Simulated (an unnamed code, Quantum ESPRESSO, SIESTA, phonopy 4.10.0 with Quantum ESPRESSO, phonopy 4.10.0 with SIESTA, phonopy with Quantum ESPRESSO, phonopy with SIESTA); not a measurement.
# Li3HS (Pm-3m): converging finite-displacement phonons

Wanted: convergence of finite-displacement phonons of Li3HS (Pm-3m).

Calculated with Quantum ESPRESSO 7.5; DFT PBE, scalar-relativistic, plane waves, JTH PAW pseudopotentials (first level).

Report form: the programs' logs are mostly left out.

## 1. Starting point

The structure is cubic, space group Pm-3m (No. 221). The conventional cell has a = 4.940 Å, b = 4.940 Å, c = 4.940 Å, α = 90.00°, β = 90.00°, γ = 90.00°. Nearest to H lie 12 Li at 3.49 Å. Nearest to S lie 6 Li at 2.47 Å. Li has 2 S at 2.47 Å nearest. Farther neighbours and most contacts between anions are not listed.

## 2. A first look

A cheap run with smearing and empty bands tells whether the crystal has a gap, which sets the smearing width and the k meshes later on.

This step: DFT PBE, scalar-relativistic, plane waves, PAW; PAW set soft_1 (unnamed code).

Input file input.yaml:

```yaml
crystal:
  lattice:
    - [4.94, 0.0, 0.0]
    - [0.0, 4.94, 0.0]
    - [0.0, 0.0, 4.94]
  atoms:
    - { symbol: H, position: [0.0, 0.0, 0.0] }
    - { symbol: S, position: [0.5, 0.5, 0.5] }
    - { symbol: Li, position: [0.5, 0.5, 0.0] }
    - { symbol: Li, position: [0.5, 0.0, 0.5] }
    - { symbol: Li, position: [0.0, 0.5, 0.5] }
kpoints:
  mp_grid: { grid: [4, 4, 4] }
hamiltonian:
  xc: pbe
  pseudopotentials: { kind: paw, paw: { folder: soft_1 } }
scf:
  occupations: { method: gaussian, width: 0.1 }
output:
  forces: true
  stress: true
  eigenvalues: true
```

On the command line:

```console
$ dft run input.yaml --threads 4 --pin off --max-ram 9216MiB --backend cpu --events-out ev --progress --plain --runs-dir out
```

Elapsed: 0.55 s, on 4 threads of Arm Neoverse V1, shared host; peak memory 0.34 GiB; 1.7 s of CPU time.

Numbers from this step:

| Quantity | Value |
| --- | --- |
| pressure | -4.024 GPa |
| gap on the k-mesh | 2.307 eV |
| volume per atom | 24.11 Å³ |

A gap of 2.3 eV opens on this mesh, so the crystal is taken as an insulator; the start stands at -4.0 GPa.

## 3. Relaxing the cell, Quantum ESPRESSO PBE

A level has its own equilibrium cell, which is sought here; levels that aren't relaxed below take the first one's cell. Plane waves with JTH PAW potentials: the basis doesn't move with the atoms and converges with the cutoff.

This step: DFT PBE, scalar-relativistic, plane waves, JTH PAW pseudopotentials (Quantum ESPRESSO 7.5).

Input file relax.py:

```python
import os
import numpy as np
from ase.io import read, write
from ase.calculators.espresso import Espresso, EspressoProfile
from ase.constraints import FixSymmetry
from ase.optimize import BFGS
from ase.filters import FrechetCellFilter

def calculator(label):
    return Espresso(profile=EspressoProfile(command='mpirun -n 4 pw.x -nk 4', pseudo_dir=os.path.abspath('pseudo')), directory=label,
                    pseudopotentials={'H': 'H.upf', 'S': 'S.upf', 'Li': 'Li.upf'}, kpts=(6, 6, 6),
                    input_data=dict(ecutwfc=68.0, ecutrho=340.0, occupations='smearing', smearing='gaussian', degauss=0.002, conv_thr=1e-10,
                                    mixing_beta=0.7, electron_maxstep=200, tprnfor=True, tstress=True, disk_io='none'))

atoms = read('POSCAR')
atoms.set_constraint(FixSymmetry(atoms, symprec=1e-3))
atoms.calc = calculator('relax')
opt = BFGS(FrechetCellFilter(atoms), trajectory='relax.traj')
if not opt.run(fmax=0.002, steps=80):
    raise RuntimeError('relaxation not converged')
print('cell', atoms.cell.cellpar().round(4), 'volume per atom', round(atoms.get_volume() / len(atoms), 4))
```

Input file POSCAR:

```
H  S  Li
 1.0000000000000000
     4.9400000000000004    0.0000000000000000    0.0000000000000000
     0.0000000000000000    4.9400000000000004    0.0000000000000000
     0.0000000000000000    0.0000000000000000    4.9400000000000004
 H   S   Li 
   1   1   3
Direct
  0.0000000000000000  0.0000000000000000  0.0000000000000000
  0.5000000000000000  0.5000000000000000  0.5000000000000000
  0.5000000000000000  0.5000000000000000  0.0000000000000000
  0.5000000000000000  0.0000000000000000  0.5000000000000000
  0.0000000000000000  0.5000000000000000  0.5000000000000000
```

On the command line:

```console
$ python relax.py
```

Relaxation path:

```csv
step,energy less that of the first step (eV),volume (Å³)
1,0.0000,120.55
2,-0.0152,119.94
3,-0.2914,106.38
4,-0.3866,94.35
5,-0.3869,94.91
```

```csv
"conventional cell, symmetrised",before,after,change
a (Å),4.940,4.561,-7.7 %
b (Å),4.940,4.561,-7.7 %
c (Å),4.940,4.561,-7.7 %
volume (Å³/atom),24.11,18.98,-21.3 %
```

Final coordinates:

```
H S Li
1.0
     4.56149    0.00000    0.00000
     0.00000    4.56149    0.00000
     0.00000    0.00000    4.56149
H S Li
1 1 3
Cartesian
  0.0000 0.0000 0.0000
  2.2807 2.2807 2.2807
  2.2807 2.2807 0.0000
  2.2807 0.0000 2.2807
  0.0000 2.2807 2.2807
```

Numbers from this step:

```yaml
volume_per_atom: 18.98 Å³
```

The cutoff is raised for this step, since the stress converges more slowly than the forces and a low one would shrink the cell.

## 4. Forces on displaced atoms, Quantum ESPRESSO PBE (own cell)

At the zone centre all cells move alike, so single atoms of the unit cell are moved, by 0.02 Å along the few directions that symmetry leaves unlike. A plane-wave run of another program serves as the yardstick of the series.

Input file forces.py:

```python
import os
import numpy as np
from ase.io import read, write
from ase.calculators.espresso import Espresso, EspressoProfile
from glob import glob

def calculator(label):
    return Espresso(profile=EspressoProfile(command='mpirun -n 4 pw.x -nk 4', pseudo_dir=os.path.abspath('pseudo')), directory=label,
                    pseudopotentials={'H': 'H.upf', 'S': 'S.upf', 'Li': 'Li.upf'}, kpts=(6, 6, 6),
                    input_data=dict(ecutwfc=50.0, ecutrho=250.0, occupations='smearing', smearing='gaussian', degauss=0.002, conv_thr=1e-10,
                                    mixing_beta=0.7, electron_maxstep=200, tprnfor=True, tstress=False, disk_io='none'))

forces = []
for name in sorted(glob('POSCAR-*')):
    atoms = read(name, format='vasp')
    atoms.calc = calculator(name.replace('POSCAR', 'disp'))
    forces.append(atoms.get_forces())
    print(name, 'energy', round(atoms.get_potential_energy(), 6), 'eV  largest force', round(float(abs(forces[-1]).max()), 5), 'eV/A', flush=True)
np.save('forces.npy', np.array(forces))
```

Input file POSCAR:

```
H  S  Li
 1.0000000000000000
     4.5614879999999980    0.0000000000000000    0.0000000000000000
     0.0000000000000000    4.5614879999999980    0.0000000000000000
     0.0000000000000000    0.0000000000000000    4.5614879999999980
 H   S   Li 
   1   1   3
Direct
  0.0000000000000000  0.0000000000000000  0.0000000000000000
  0.5000000000000000  0.5000000000000000  0.5000000000000000
  0.5000000000000000  0.5000000000000000  0.0000000000000000
  0.5000000000000000  0.0000000000000000  0.5000000000000000
  0.0000000000000000  0.5000000000000000  0.5000000000000000
```

Input file displace.py:

```python
import phonopy
from phonopy.interface.calculator import read_crystal_structure, write_supercells_with_displacements

cell, info = read_crystal_structure('POSCAR', interface_mode='vasp')
ph = phonopy.Phonopy(cell, supercell_matrix=[1, 1, 1], primitive_matrix='P')
ph.generate_displacements(distance=0.02)
write_supercells_with_displacements('vasp', ph.supercell, ph.supercells_with_displacements)
ph.save('phonopy_disp.yaml')
print(len(ph.supercells_with_displacements), 'displaced supercells of', len(ph.supercell), 'atoms')
```

On the command line:

```console
$ python displace.py
$ python forces.py
```

The largest force components lie between 0.018 and 0.15 eV/Å. The forces are taken at 50 Ry, well under the cutoff of the relaxation, so they carry a larger basis error.

## 5. From forces to phonons, Quantum ESPRESSO PBE (own cell)

Forces over shifts give the constants, symmetry fills in the rest, and the drift of the forces is removed so that the acoustic modes vanish at Γ.

Input file phonons.py:

```python
import numpy as np
import phonopy

ph = phonopy.load('phonopy_disp.yaml', produce_fc=False, is_nac=False)
f = np.load('forces.npy')
ph.forces = f - f.mean(axis=1, keepdims=True)
ph.produce_force_constants()
ph.symmetrize_force_constants()
ph.run_qpoints([[0, 0, 0]])
print('THz', np.round(ph.qpoints.frequencies[0], 3))
ph.set_irreps([0, 0, 0], degeneracy_tolerance=0.05)
ph.show_irreps()
```

On the command line:

```console
$ python phonons.py
```

Numbers from this step:

- highest optical zone-centre mode (no LO-TO term): 590.6 cm⁻¹
- lowest optical zone-centre mode: -378.5 cm⁻¹

No LO-TO term; unit eigenvectors of the mass-weighted matrix. Modes at Γ, with each element's share of the kinetic energy (negative means imaginary):

```csv
mode,frequency (cm⁻¹),symmetry,H %,S %,Li %
1,-378.5,T1u,62,4,34
2,-378.5,T1u,62,4,34
3,-378.5,T1u,62,4,34
4,-117.6,T2u,0,0,100
5,-117.6,T2u,0,0,100
6,-117.6,T2u,0,0,100
7,0.0,T1u,2,59,39
8,0.0,T1u,2,59,39
9,0.0,T1u,2,59,39
10,305.0,T1u,36,22,42
11,305.0,T1u,36,22,42
12,305.0,T1u,36,22,42
13,590.6,T1u,0,14,86
14,590.6,T1u,0,14,86
15,590.6,T1u,0,14,86
```

Displacements in mode 2 (-378.5 cm⁻¹), the largest set to 1:
```
H1   0.00 -0.09  1.00
S2   0.00  0.00  0.05
Li3  0.00  0.02  0.03
Li4  0.00  0.00 -0.20
Li5  0.00  0.02 -0.20
```

Displacements in mode 10 (305.0 cm⁻¹), the largest set to 1:
```
H1   0.02 -0.03  1.00
S2   0.00  0.00 -0.14
Li3  0.01 -0.01 -0.08
Li4  0.01  0.00  0.29
Li5  0.00 -0.01  0.29
```

The lowest optical mode at Γ is imaginary, 378i cm⁻¹.

## 6. Forces on displaced atoms, basis TZP

Each added shell lets the density follow the moving atom better, at a higher cost. Strictly confined atomic orbitals (TZP) keep the basis small; forces then carry an error of the basis and a ripple from the real-space grid.

This step: DFT PBE, numerical atomic orbitals (TZP), PseudoDojo norm-conserving pseudopotentials converted to PSML (SIESTA 5.4.2).

Input file forces.py:

```python
import os
import numpy as np
from ase.io import read, write
from ase.units import Rydberg
from ase.calculators.siesta import Siesta
from ase.calculators.siesta.parameters import Species
from glob import glob

def calculator(label):
    return Siesta(label='siesta', directory=label, command='mpirun -n 4 siesta < PREFIX.fdf > PREFIX.out', xc='PBE', basis_set='TZP',
                  energy_shift=0.005 * Rydberg, mesh_cutoff=800 * Rydberg, spin='non-polarized', pseudo_path=os.path.abspath('pseudo'), symlink_pseudos=True,
                  species=[Species(symbol=e, basis_set='TZP', pseudopotential=e + '.psml') for e in ['H', 'S', 'Li']],
                  fdf_arguments={'kgrid.MonkhorstPack': ['6 0 0 0.0', '0 6 0 0.0', '0 0 6 0.0'], 'SCF.DM.Tolerance': 1e-6, 'MaxSCFIterations': 200, 'SCF.MustConverge': True,
                                 'ElectronicTemperature': '0.01 eV', 'SCF.Mixer.Weight': 0.2, 'SCF.Mixer.History': 8, 'Diag.ParallelOverK': True, 'PAO.Polarization.NonPerturbative': True,
                                 'Grid.CellSampling': ['0.5 0.5 0.0', '0.5 0.0 0.5', '0.0 0.5 0.5']})

forces = []
for name in sorted(glob('POSCAR-*')):
    atoms = read(name, format='vasp')
    atoms.calc = calculator(name.replace('POSCAR', 'disp'))
    forces.append(atoms.get_forces())
    print(name, 'energy', round(atoms.get_potential_energy(), 6), 'eV  largest force', round(float(abs(forces[-1]).max()), 5), 'eV/A', flush=True)
np.save('forces.npy', np.array(forces))
```

POSCAR is that of step 4.

displace.py is that of step 4.

On the command line:

```console
$ python displace.py
$ python forces.py
```

The largest force components lie between 0.019 and 0.16 eV/Å.

## 7. Force constants by phonopy, basis TZP

phonons.py is that of step 5.

On the command line:

```console
$ python phonons.py
```

The highest optical mode goes from 591 cm⁻¹ in the first run to 597 cm⁻¹ in the same cell.

## 8. Side by side: Quantum ESPRESSO PBE JTH PAW 50 (own cell) and SIESTA PBE TZP

Both runs label their modes, so like is set beside like.

Worked out from the results:

* root-mean-square difference: 8.11 cm⁻¹
* largest difference: 11.67 cm⁻¹

Optical modes, paired by symmetry label. Frequencies side by side, by row:

```csv
q (reciprocal lattice),mode,Quantum ESPRESSO PBE JTH PAW 50 (own cell) (cm⁻¹),SIESTA PBE TZP (cm⁻¹)
0 0 0,1,-378.5,-366.8
0 0 0,2,-378.5,-366.8
0 0 0,3,-378.5,-366.8
0 0 0,4,-117.6,-108.5
0 0 0,5,-117.6,-108.5
0 0 0,6,-117.6,-108.5
0 0 0,10,305,302.3
0 0 0,11,305,302.3
0 0 0,12,305,302.3
0 0 0,13,590.6,596.7
0 0 0,14,590.6,596.7
0 0 0,15,590.6,596.7
```

The largest difference on the solved modes is 11.7 cm⁻¹, 2.0 % of the first level's highest frequency, on a mode that goes from 378i to 367i cm⁻¹.

## 9. Displaced cells, basis SZ

Strictly confined atomic orbitals (SZ) keep the basis small; forces then carry an error of the basis and a ripple from the real-space grid.

This step: DFT PBE, numerical atomic orbitals (SZ), PseudoDojo norm-conserving pseudopotentials converted to PSML (SIESTA 5.4.2).

Changes to forces.py since step 6:

```diff
@@ -9,5 +9,5 @@
 def calculator(label):
-    return Siesta(label='siesta', directory=label, command='mpirun -n 4 siesta < PREFIX.fdf > PREFIX.out', xc='PBE', basis_set='TZP',
+    return Siesta(label='siesta', directory=label, command='mpirun -n 4 siesta < PREFIX.fdf > PREFIX.out', xc='PBE', basis_set='SZ',
                   energy_shift=0.005 * Rydberg, mesh_cutoff=800 * Rydberg, spin='non-polarized', pseudo_path=os.path.abspath('pseudo'), symlink_pseudos=True,
-                  species=[Species(symbol=e, basis_set='TZP', pseudopotential=e + '.psml') for e in ['H', 'S', 'Li']],
+                  species=[Species(symbol=e, basis_set='SZ', pseudopotential=e + '.psml') for e in ['H', 'S', 'Li']],
                   fdf_arguments={'kgrid.MonkhorstPack': ['6 0 0 0.0', '0 6 0 0.0', '0 0 6 0.0'], 'SCF.DM.Tolerance': 1e-6, 'MaxSCFIterations': 200, 'SCF.MustConverge': True,
```

POSCAR is that of step 6.

displace.py is that of step 6.

On the command line:

```console
$ python displace.py
$ python forces.py
```

The largest force components lie between 0.021 and 0.18 eV/Å.

## 10. From forces to phonons, basis SZ

phonons.py is that of step 7.

On the command line:

```console
$ python phonons.py
```

The highest optical mode goes from 591 cm⁻¹ in the first run to 667 cm⁻¹ in the same cell.

## 11. The two compared: Quantum ESPRESSO PBE JTH PAW 50 (own cell) and SIESTA PBE SZ

Numbers from this step:

- root-mean-square difference: 56.02 cm⁻¹
- largest difference: 77.47 cm⁻¹

Optical modes, paired by symmetry label. Frequencies side by side, by row:

```csv
q (reciprocal lattice),mode,Quantum ESPRESSO PBE JTH PAW 50 (own cell) (cm⁻¹),SIESTA PBE SZ (cm⁻¹)
0 0 0,1,-378.5,-368.1
0 0 0,2,-378.5,-368.1
0 0 0,3,-378.5,-368.1
0 0 0,4,-117.6,-93.68
0 0 0,5,-117.6,-93.68
0 0 0,6,-117.6,-93.68
0 0 0,10,305,382.4
0 0 0,11,305,382.4
0 0 0,12,305,382.4
0 0 0,13,590.6,667.3
0 0 0,14,590.6,667.3
0 0 0,15,590.6,667.3
```

The largest difference on the solved modes is 77.5 cm⁻¹, 13 % of the first level's highest frequency, on a mode that goes from 305 to 382 cm⁻¹.

## 12. Displaced cells, basis SZP

Strictly confined atomic orbitals (SZP) keep the basis small; forces then carry an error of the basis and a ripple from the real-space grid.

This step: DFT PBE, numerical atomic orbitals (SZP), PseudoDojo norm-conserving pseudopotentials converted to PSML (SIESTA 5.4.2).

Changes to forces.py since step 9:

```diff
@@ -9,5 +9,5 @@
 def calculator(label):
-    return Siesta(label='siesta', directory=label, command='mpirun -n 4 siesta < PREFIX.fdf > PREFIX.out', xc='PBE', basis_set='SZ',
+    return Siesta(label='siesta', directory=label, command='mpirun -n 4 siesta < PREFIX.fdf > PREFIX.out', xc='PBE', basis_set='SZP',
                   energy_shift=0.005 * Rydberg, mesh_cutoff=800 * Rydberg, spin='non-polarized', pseudo_path=os.path.abspath('pseudo'), symlink_pseudos=True,
-                  species=[Species(symbol=e, basis_set='SZ', pseudopotential=e + '.psml') for e in ['H', 'S', 'Li']],
+                  species=[Species(symbol=e, basis_set='SZP', pseudopotential=e + '.psml') for e in ['H', 'S', 'Li']],
                   fdf_arguments={'kgrid.MonkhorstPack': ['6 0 0 0.0', '0 6 0 0.0', '0 0 6 0.0'], 'SCF.DM.Tolerance': 1e-6, 'MaxSCFIterations': 200, 'SCF.MustConverge': True,
```

POSCAR is that of step 9.

displace.py is that of step 9.

On the command line:

```console
$ python displace.py
$ python forces.py
```

The largest force components lie between 0.019 and 0.16 eV/Å.

## 13. Force constants by phonopy, basis SZP

phonons.py is that of step 10.

On the command line:

```console
$ python phonons.py
```

The highest optical mode goes from 591 cm⁻¹ in the first run to 610 cm⁻¹ in the same cell.

## 14. Side by side: Quantum ESPRESSO PBE JTH PAW 50 (own cell) and SIESTA PBE SZP

Numbers from this step:

* root-mean-square difference: 19.87 cm⁻¹
* largest difference: 31.54 cm⁻¹

Optical modes, paired by symmetry label. Frequencies side by side, by row:

```csv
q (reciprocal lattice),mode,Quantum ESPRESSO PBE JTH PAW 50 (own cell) (cm⁻¹),SIESTA PBE SZP (cm⁻¹)
0 0 0,1,-378.5,-387.6
0 0 0,2,-378.5,-387.6
0 0 0,3,-378.5,-387.6
0 0 0,4,-117.6,-149.2
0 0 0,5,-117.6,-149.2
0 0 0,6,-117.6,-149.2
0 0 0,10,305,294.5
0 0 0,11,305,294.5
0 0 0,12,305,294.5
0 0 0,13,590.6,610.5
0 0 0,14,590.6,610.5
0 0 0,15,590.6,610.5
```

The largest difference on the solved modes is 31.5 cm⁻¹, 5.3 % of the first level's highest frequency, on a mode that goes from 118i to 149i cm⁻¹.

## 15. Forces on displaced atoms, basis DZ

Strictly confined atomic orbitals (DZ) keep the basis small; forces then carry an error of the basis and a ripple from the real-space grid.

This step: DFT PBE, numerical atomic orbitals (DZ), PseudoDojo norm-conserving pseudopotentials converted to PSML (SIESTA 5.4.2).

Changes to forces.py since step 12:

```diff
@@ -9,5 +9,5 @@
 def calculator(label):
-    return Siesta(label='siesta', directory=label, command='mpirun -n 4 siesta < PREFIX.fdf > PREFIX.out', xc='PBE', basis_set='SZP',
+    return Siesta(label='siesta', directory=label, command='mpirun -n 4 siesta < PREFIX.fdf > PREFIX.out', xc='PBE', basis_set='DZ',
                   energy_shift=0.005 * Rydberg, mesh_cutoff=800 * Rydberg, spin='non-polarized', pseudo_path=os.path.abspath('pseudo'), symlink_pseudos=True,
-                  species=[Species(symbol=e, basis_set='SZP', pseudopotential=e + '.psml') for e in ['H', 'S', 'Li']],
+                  species=[Species(symbol=e, basis_set='DZ', pseudopotential=e + '.psml') for e in ['H', 'S', 'Li']],
                   fdf_arguments={'kgrid.MonkhorstPack': ['6 0 0 0.0', '0 6 0 0.0', '0 0 6 0.0'], 'SCF.DM.Tolerance': 1e-6, 'MaxSCFIterations': 200, 'SCF.MustConverge': True,
```

POSCAR is that of step 12.

displace.py is that of step 12.

On the command line:

```console
$ python displace.py
$ python forces.py
```

The largest force components lie between 0.017 and 0.19 eV/Å.

## 16. Force constants by phonopy, basis DZ

phonons.py is that of step 13.

On the command line:

```console
$ python phonons.py
```

The highest optical mode goes from 591 cm⁻¹ in the first run to 700 cm⁻¹ in the same cell.

## 17. Side by side: Quantum ESPRESSO PBE JTH PAW 50 (own cell) and SIESTA PBE DZ

Worked out from the results:

```yaml
root_mean_square_difference: 64.97 cm⁻¹
largest_difference: 109.8 cm⁻¹
```

[end of part 1 of 2]

[Host names and launcher messages were left out of these logs when they were recorded.]

[Logs are printed without paths, hosts, clocks, repeated set-up lines and the standing remarks that a program may print on its own settings, such as how far it seeks lower states.]

[Hosts, paths, dates, database ids (printed as entryN), source tags and the programs' standing remarks are cut or masked in the printed files.]
